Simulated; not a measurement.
Entries from a set of simulations; values are calculated unless marked as measured.

```json
{"subject": "A hypothetical structure for Bi2As", "lattice_ang": [[-2.1959, 2.1959, 9.2977], [2.1959, -2.1959, 9.2977], [2.1959, 2.1959, -9.2977]], "atoms": [["Bi", 0.3228, 0.3228, 0.0], ["Bi", 0.6772, 0.6772, 0.0], ["Bi", 0.5, 0.0, 0.5], ["Bi", 0.0, 0.5, 0.5], ["As", 0.1701, 0.1701, 0.0], ["As", 0.8299, 0.8299, 0.0]], "method": "DFT, PBE, plane-wave PAW, files of the set soft_1, scalar-relativistic, no spin, cell and ions relaxed at zero pressure; PAW set soft_1 (and 1 further level or step)", "program": "unnamed code", "settings_of_one_run": "cutoff 420 eV, 9×9×9 k-mesh, Fermi-Dirac occupations, smearing width 0.05 eV, PAW set soft 1", "cost": "2 runs, 94 s in all on 4 threads of Arm Neoverse V2, shared host (the runs of this entry)", "notes": "Bands cross the Fermi level, so it is a metal or semimetal at this level. Spin-orbit coupling is left out, which can matter for elements this heavy.", "results": {"space_group_relaxed": "I4/mmm", "conventional_cell": "a = 4.392, b = 4.392, c = 18.595 Å; α = 90.0°, β = 90.0°, γ = 90.0°", "volume_per_atom": "29.89 Å³ (guess 26.10)"}}
```

[Logs are printed without paths, hosts, clocks, repeated set-up lines and the standing remarks that a program may print on its own settings, such as how far it seeks lower states.]

[Hosts, paths, dates, database ids (printed as entryN), source tags and the programs' standing remarks are cut or masked in the printed files.]
